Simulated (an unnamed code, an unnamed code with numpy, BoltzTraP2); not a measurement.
# K3SBr (invented, antiperovskite type): Seebeck coefficient, 300 K against p-type doping, fitted and tested on a withheld row

System: K3SBr (invented, antiperovskite type), 1 Br, 1 S and 3 K in the cell, space group Pm-3m. Cell as run: a = 5.994, b = 5.994, c = 5.994 Å, angles 90.0, 90.0, 90.0°, 5 atoms. From the study “Band extrema and thermoelectric coefficients of K3SBr (invented, antiperovskite type)”.

Method: DFT PBE, scalar-relativistic, plane waves, PAW (unnamed code). Settings shared by all rows: cutoff 420 eV. The valence top is 3-fold degenerate, so holes have several branches whose masses depend on direction. Spin–orbit coupling, left out here, would split a branch off, which lowers the hole density of states and the p-type Seebeck coefficient. Semilocal functionals usually give gaps that are too small, and light masses that are too light along with them. Spin–orbit coupling is left out, which can shift and split bands of the heavier elements. The structure was built on a prototype and is not known to exist; its stability against other structures was not tested.

Boltzmann transport in rigid bands with a constant relaxation time, without phonon drag. Mean of the diagonal.

Results; the value marked ? is withheld:

| p-type doping (cm⁻³) | Seebeck coefficient, 300 K (μV/K) |
| --- | --- |
| 1.000e17 | 934.4 |
| 1.000e18 | 736.0 |
| 3.000e18 | 641.3 |
| 1.000e19 | 537.8 |
| 3.000e19 | 443.7 |
| 1.000e20 | ? |
| 3.000e20 | 253.0 |
| 1.000e21 | 165.7 |

Fit the rows given and predict the Seebeck coefficient, 300 K at p-type doping = 1.000e20 cm⁻³.

**Law.** For a non-degenerate semiconductor the Seebeck coefficient moves by (k/e) ln 10 = 198 μV/K for each decade of carriers, a straight line in log10 n. Only rows with |S| over 200 μV/K (a picked bound, near the onset of degeneracy) and past any maximum of |S| are used. In symbols, S = c0 + c1 log10 n, with Seebeck coefficient, 300 K in μV/K.

**Fit.** Least squares on 6 rows: the means are 18.7385 for log10 n and 591.033 for the value; the sums about the means are Sxx = 7.27229 and Sxy = -1427.54. So c1 = Sxy/Sxx = -196.299 and c0 = 591.033 − c1 × 18.7385 = 4269.38.

| p-type doping (cm⁻³) | log10 n | computed | fit | computed − fit |
| --- | --- | --- | --- | --- |
| 1.000e17 | 17 | 934.4 | 932.30 | 2.10 |
| 1.000e18 | 18 | 736.0 | 736.00 | 0.00 |
| 3.000e18 | 18.477 | 641.3 | 642.36 | -1.06 |
| 1.000e19 | 19 | 537.8 | 539.70 | -1.90 |
| 3.000e19 | 19.477 | 443.7 | 446.06 | -2.36 |
| 3.000e20 | 20.477 | 253.0 | 249.77 | 3.23 |

The slope is -196 μV/K a decade, 99 % of the non-degenerate 198.

**Prediction.** At p-type doping = 1.000e20 cm⁻³, log10 n = 20, so the law predicts 343.40 μV/K. The computed value is 342.0 μV/K, 1.40 below the prediction (0.4 % of it). The row lies between fitted rows, so this is an interpolation. The miss is smaller than the rms residual of the fit, 2.05.

Wall times in the study that this comes from, which may hold more runs than are used here (unnamed code, PBE, K3SBr, 5 atoms, cutoff 420 eV), all on 4 threads of Arm Neoverse V2, shared host:

| run | k-mesh | dense mesh | runs | wall time |
| --- | --- | --- | --- | --- |
| SCF | 4×4×4 | – | 2 | 0.87 to 0.93 s each |
| cell relaxation | 4×4×4 | – | 1 | 6.5 s |
| cell relaxation | 6×6×6 | – | 2 | 3.7 s each |
| SCF | 6×6×6 | – | 1 | 1.8 s |
| SCF, dense-mesh levels and bands, from a saved state | 6×6×6 | 8×8×8 | 1 | 5.7 s |
| SCF and states at listed k-points, from a saved state | 6×6×6 | – | 1 | 8.6 s |

[Hosts, paths, dates, database ids (printed as entryN), source tags and the programs' standing remarks are cut or masked in the printed files.]
